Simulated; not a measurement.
# What other settings do to the phonons of BiB (model cell, started as rocksalt type), part 2 of 2

Aim: a phonon run on BiB (model cell, started as rocksalt type) at the usual settings, then tests of other inputs against it.

DFT PBEsol, scalar-relativistic, plane waves, PAW.

So far, highest frequency on the path or at a solved wavevector (cm⁻¹): step 3 (the dispersion) 365.

The structure was built from a prototype and need not be the compound's stable phase.

### Step 5. Test: first element's mass doubled

The change under test: first element's mass doubled. Force constants stay, and frequencies scale with the masses. Against the base run the input also has a 2×2×2 q mesh.

input.yaml

```yaml
crystal:
  lattice:
    - [0.0, 2.6039275238, 2.6039275238]
    - [2.6039275238, 0.0, 2.6039275238]
    - [2.6039275238, 2.6039275238, 0.0]
  atoms:
    - { symbol: B, position: [0.0, 0.0, 0.0] }
    - { symbol: Bi, position: [0.5, 0.5, 0.5] }
kpoints:
  mp_grid: { grid: [12, 12, 12] }
hamiltonian:
  xc: pbesol
scf:
  occupations: { method: methfessel_paxton, width: 0.15 }
output:
  eigenvalues: true
phonons:
  method: dfpt
  qmesh: [2, 2, 2]
  temperatures: { t_max: 1000, t_step: 50 }
  qpath:
    path:
      - [[0.0, 0.0, 0.0], [0.5, 0.0, 0.5], [0.625, 0.25, 0.625]]
      - [[0.375, 0.375, 0.75], [0.0, 0.0, 0.0], [0.5, 0.5, 0.5], [0.5, 0.25, 0.75], [0.5, 0.0, 0.5]]
    npoints: 10
  masses: [{ species: B, mass: 21.62 }]
```

Started as:

```sh
$ dft run input.yaml --threads 4 --pin off --max-ram 7168MiB --backend cpu --events-out ev --progress --plain --runs-dir out
```

Numbers of over 12 decimals in the logs are rounded to 6 here.

The log of the run:

```text
[...]
Crystal: 2 atoms, lattice volume = 35.312 Å³
Basis set: ecut = 420 eV, 701 PW (Γ), exchange–correlation on 50×50×50 points (8 copies of the dense FFT grid, shifted against one another)
Bands: 13, of which v1, the nominal top of the filled ones, is band 9 counted from 1 (8 counted from 0)
Symmetry: 48 space group operations
k-points: 72 of 1728
[...]
SCF iter   1: F=—  HF=-12392.378844 eV  |F-HF|=—  |Δ(HF+E_count)|=         —  Δρ=5.31e-3  dr2=1.61e-2  ethr=1.77e-3  ⟨swp⟩=5.1  Hψ=4565  notcnv=0
[...]
SCF iter   8: F=-12392.373357 eV  HF=-12392.373357 eV  |F-HF|=7.28e-12  |Δ(HF+E_count)|=  1.15e-10  S|Δr|=    0.00e0  Δρ=1.18e-7  dr2=2.49e-12  ethr=1.00e-12  ⟨swp⟩=5.3  Hψ=5028  notcnv=0
SCF 1 converged in 8 iterations: F = -12392.373357 eV  dr2 = 2.49e-12
[...]
SCF iter   3: F=-12392.373357 eV  HF=-12392.373357 eV  |F-HF|=3.64e-12  |Δ(HF+E_count)|=  4.91e-11  S|Δr|=    0.00e0  Δρ=1.49e-7  dr2=5.00e-12  ethr=1.00e-12  ⟨swp⟩=3.8  Hψ=2836  notcnv=0
SCF 2 converged in 3 iterations: F = -12392.373357 eV  dr2 = 5.00e-12
[...]
SCF converged after 8 iterations
[...]
Free energy (F): -12392.373357 eV
[...]
Internal energy: -12392.372841 eV  (E = F + TS)
E sigma→0 (E₀):  -12392.373228 eV
Entropy (-TS):   -0.000516 eV (-0.258 meV/atom)
Fermi energy:    12.499339 eV
[...]
--- Band table (eV; the first three rows and the last of 72) ---
  k-point 0: bands = [... 5 lower, -1.9467, 12.3976, 12.3976, 12.3976, 12.9253, 19.2622, 19.2622, 19.2622]
  k-point 1: bands = [... 5 lower, -1.8355, 11.1134, 12.4227, 12.4227, 13.9005, 18.6430, 18.7823, 18.7823]
  k-point 2: bands = [... 5 lower, -1.5041, 9.4158, 12.5062, 12.5062, 14.6954, 17.6304, 17.7763, 17.7763]
  k-point 71: bands = [... 5 lower, 2.2363, 6.2206, 7.4425, 7.4425, 14.6526, 16.3780, 19.6484, 19.6484]
[...]
ASR residual: 8.839e-5 → 0.000e0 eV/Å²; symmetrization residual: 3.639e-6 eV/Å²
  ASR residual per site (eV/Å²): 4.61e-5 8.84e-5
  Γ frequencies (cm⁻¹): 0.00 0.00 0.00 172.14 172.14 172.14
--- Phonons (arbitrary-q DFPT): 3 irreducible q on the 2×2×2 mesh ---
[...]
interpolated dispersion: 62 rows × 6 modes
[...]
zero-point energy: 0.051949 eV/cell   skipped modes (ω ≤ 0): 3   left out of the sums: 6.25e-5 of the cell's modes: C_V's classical limit lies that fraction below 3 k_B per atom; for a crystal, a wire or a layer, F and S can be off by more, and a phonons.interpolated_qmesh denser along its periods is the remedy for the sampling
```

Elapsed: 30 s, on 4 threads of Arm Neoverse V1, shared host; peak memory 0.88 GiB; 1.9 min of CPU time.

This step gave:

```yaml
sum_rule_residual_before_enforcement: 8.84e-5 eV/Å²
lowest_frequency_on_the_path: 0 cm⁻¹
highest_frequency_on_the_path_or_at_a_solved_wavevector: 258.2 cm⁻¹
mean_frequency: 139.7 cm⁻¹
debye_temperature_second_moment: 289 K
logarithmic_mean_frequency: 120.5 cm⁻¹
highest_optical_mode_at_the_zone_centre_no_lo_to_term: 172.1 cm⁻¹
lowest_optical_zone_centre_mode: 172.1 cm⁻¹
lowest_mode_on_the_q_mesh_acoustic_modes_at_gamma_apart: 59.25 cm⁻¹
zero_point_energy_per_atom: 25.97 meV
heat_capacity_at_300_k: 23.84 J/(mol atoms K)
vibrational_entropy_at_300_k: 39.19 J/(mol atoms K)
edges_of_the_widest_gap_between_branches_on_path_and_mesh: 112.7, 172.1 cm⁻¹
```

Frequencies (cm⁻¹) solved at each irreducible wavevector; negative means imaginary. Frequencies by wavevector, by row:

```csv
q in reciprocal lattice units,star,mode 1,mode 2,mode 3,mode 4,mode 5,mode 6
0 0 0,1,0,0,0,172.1,172.1,172.1
0 0 -0.5,4,59.2,59.2,112.7,193.6,193.6,258.2
0 -0.5 -0.5,3,64.7,64.7,110.3,200.1,200.1,201.5
```

With first element's mass doubled the modes at Γ move by up to 65.5 cm⁻¹.

### Step 6. Test: spin polarisation on

The change under test: spin polarisation on. A non-magnetic cell should fall back to the same result. Against the base run the input also has no q mesh and Gaussian smearing of 0.05 eV.

input.yaml

```yaml
crystal:
  lattice:
    - [0.0, 2.6039275238, 2.6039275238]
    - [2.6039275238, 0.0, 2.6039275238]
    - [2.6039275238, 2.6039275238, 0.0]
  atoms:
    - { symbol: B, position: [0.0, 0.0, 0.0], spin: 1.0 }
    - { symbol: Bi, position: [0.5, 0.5, 0.5] }
kpoints:
  mp_grid: { grid: [12, 12, 12] }
hamiltonian:
  xc: pbesol
scf:
  occupations: { method: gaussian, width: 0.05 }
output:
  eigenvalues: true
  populations: true
magnetization:
  spin_polarized: true
phonons:
  method: dfpt
```

The log of the run:

```text
[...]
Crystal: 2 atoms, lattice volume = 35.312 Å³
Basis set: ecut = 420 eV, 701 PW (Γ), exchange–correlation on 50×50×50 points (8 copies of the dense FFT grid, shifted against one another)
Bands: 14, of which v1, the nominal top of the filled ones, is band 9 counted from 1 (8 counted from 0)
Symmetry: 48 space group operations
[...]
k-points: 72 of 1728
[...]
Starting moments: Σ|m| = 1 μB on 1 of 2 sites
[...]
SCF 1 converged in 15 iterations: F = -12392.374072 eV  dr2 = 2.14e-11
[...]
Bands: 13, of which v1, the nominal top of the filled ones, is band 9 counted from 1 (8 counted from 0)
k-points: 163 of 1728 (irreducible under 8 space group operations, time reversal used)
[...]
Stability of the state it starts from, as read at its close in the collinear treatment: not read negative (Ritz values of 1 − χ₀K, real part plus size of imaginary part, from 0.53 to 0.54, by its mixing steps under the symmetry group of the SCF that read it); its run was given moments
[...]
SCF iter   1: F=—  HF=-12392.374072 eV  |F-HF|=—  |Δ(HF+E_count)|=         —  Δρ=2.89e-7 (↑2.89e-7 ↓2.89e-7)  dr2=1.15e-10  dr2_m=0.00e0  M=0.000 μB ∫|m|=0.000 μB  β_m=0.30  ethr=2.15e-7  ⟨swp⟩=3.2  Hψ=17224  notcnv=0
[...]
spin=Collinear: Kerker preconditioning applied to the charge; magnetization (m = ρ↑ − ρ↓) channel mixes plain (no charge-response kernel on spin).
SCF iter   2: F=—  HF=-12392.374072 eV  |F-HF|=—  |Δ(HF+E_count)|=   1.22e-7  Δρ=1.01e-7 (↑1.01e-7 ↓1.01e-7)  dr2=1.54e-11  dr2_m=0.00e0  M=0.000 μB ∫|m|=0.000 μB  β_m=0.30  ethr=1.00e-12  ⟨swp⟩=4.0  Hψ=6000  notcnv=0
SCF iter   3: F=-12392.374072 eV  HF=-12392.374072 eV  |F-HF|=3.64e-12  |Δ(HF+E_count)|=  5.46e-11  Δρ=7.55e-8 (↑7.55e-8 ↓7.55e-8)  dr2=8.77e-12  dr2_m=0.00e0  M=0.000 μB ∫|m|=0.000 μB  ethr=1.00e-12  ⟨swp⟩=7.0  Hψ=10570  notcnv=0
SCF 2 converged in 3 iterations: F = -12392.374072 eV  dr2 = 8.77e-12
[...]
SCF converged after 3 iterations
Magnetization: 0.0000 μB (9.0000 up, 9.0000 down)
Absolute magnetization: 0.0000 μB (∫|ρ↑−ρ↓|)
[...]
Per-site moments (μB) at R_I (Å): [(0.0, 1.074120), (0.0, 1.074120)]
Free energy (F): -12392.374072 eV
[...]
Internal energy: -12392.372901 eV  (E = F + TS)
E sigma→0 (E₀):  -12392.373486 eV
Entropy (-TS):   -0.001171 eV (-0.586 meV/atom)
Fermi energy:    12.505313 eV
[...]
--- Band table (eV; the first three rows and the last of 326) ---
  k-point 0 ↑: bands = [... 5 lower, -1.9470, 12.3968, 12.3968, 12.3968, 12.9244, 19.2618, 19.2618, 19.2618]
  k-point 1 ↑: bands = [... 5 lower, -1.8358, 11.1126, 12.4220, 12.4220, 13.8996, 18.6426, 18.7820, 18.7820]
  k-point 2 ↑: bands = [... 5 lower, -1.5044, 9.4151, 12.5055, 12.5055, 14.6945, 17.6300, 17.7759, 17.7759]
  k-point 162 ↓: bands = [... 5 lower, 2.2360, 6.2198, 7.4422, 7.4422, 14.6517, 16.3776, 19.6478, 19.6478]
[...]
ASR residual: 6.783e-5 → 0.000e0 eV/Å²; symmetrization residual: 3.342e-6 eV/Å²
  ASR residual per site (eV/Å²): 1.04e-5 6.78e-5
  Γ frequencies (cm⁻¹): 0.00 0.00 0.00 236.67 236.67 236.67
[...]
--- Löwdin populations: 2 sites ---
  site symbol       q [e]    m [muB]
     0      B      3.7113     0.0000
     1     Bi     14.2368     0.0000
  spilling = 0.002882 (of n_electrons = 18.000000)
```

Elapsed: 13 s, on 4 threads; peak memory 0.7 GiB.

Numbers from this step:

* sum-rule residual before enforcement: 6.78e-5 eV/Å²
* highest optical mode at the zone centre (no LO-TO term): 236.7 cm⁻¹
* lowest optical zone-centre mode: 236.7 cm⁻¹

Patterns of degenerate modes are one choice out of their space. Modes at Γ, with each element's share of the kinetic energy:

```csv
mode,frequency (cm⁻¹),symmetry,B %,Bi %
1,0.0,acoustic,5,95
2,0.0,acoustic,5,95
3,0.0,acoustic,5,95
4,236.7,T1u,95,5
5,236.7,T1u,95,5
6,236.7,T1u,95,5
```

With spin polarisation on the modes at Γ move by up to 1.0 cm⁻¹.

### Step 7. Outcome

```yaml
highest_optical_mode_at_the_zone_centre_no_lo_to_term_base: 238 cm⁻¹
lowest_optical_zone_centre_mode_base: 238 cm⁻¹
highest_optical_mode_at_the_zone_centre_no_lo_to_term_first_element_s_mass_doubled: 172 cm⁻¹
lowest_optical_zone_centre_mode_first_element_s_mass_doubled: 172 cm⁻¹
highest_optical_mode_at_the_zone_centre_no_lo_to_term_spin_polarisation_on: 237 cm⁻¹
lowest_optical_zone_centre_mode_spin_polarisation_on: 237 cm⁻¹
```

Of the tests that ran, the largest move (116.5 cm⁻¹) comes with a larger cell. With a larger cell the modes at Γ move by up to 116.5 cm⁻¹, and the result is not to be trusted. With first element's mass doubled the modes at Γ move by up to 65.5 cm⁻¹. With spin polarisation on the modes at Γ move by up to 1.0 cm⁻¹. With no gap, or one that is small against the smearing, the frequencies hang on the k mesh and the smearing, most of all near Kohn anomalies. Spin-orbit coupling is left out, which can matter for the heavy elements here. The starting cell was built on a prototype and not taken from a measurement, so the phase need not exist. These are harmonic frequencies at zero temperature: anharmonic shifts, linewidths and thermal expansion are left out.

[Logs are printed without paths, hosts, clocks, repeated set-up lines and the standing remarks that a program may print on its own settings, such as how far it seeks lower states.]

[Hosts, paths, dates, database ids (printed as entryN), source tags and the programs' standing remarks are cut or masked in the printed files.]
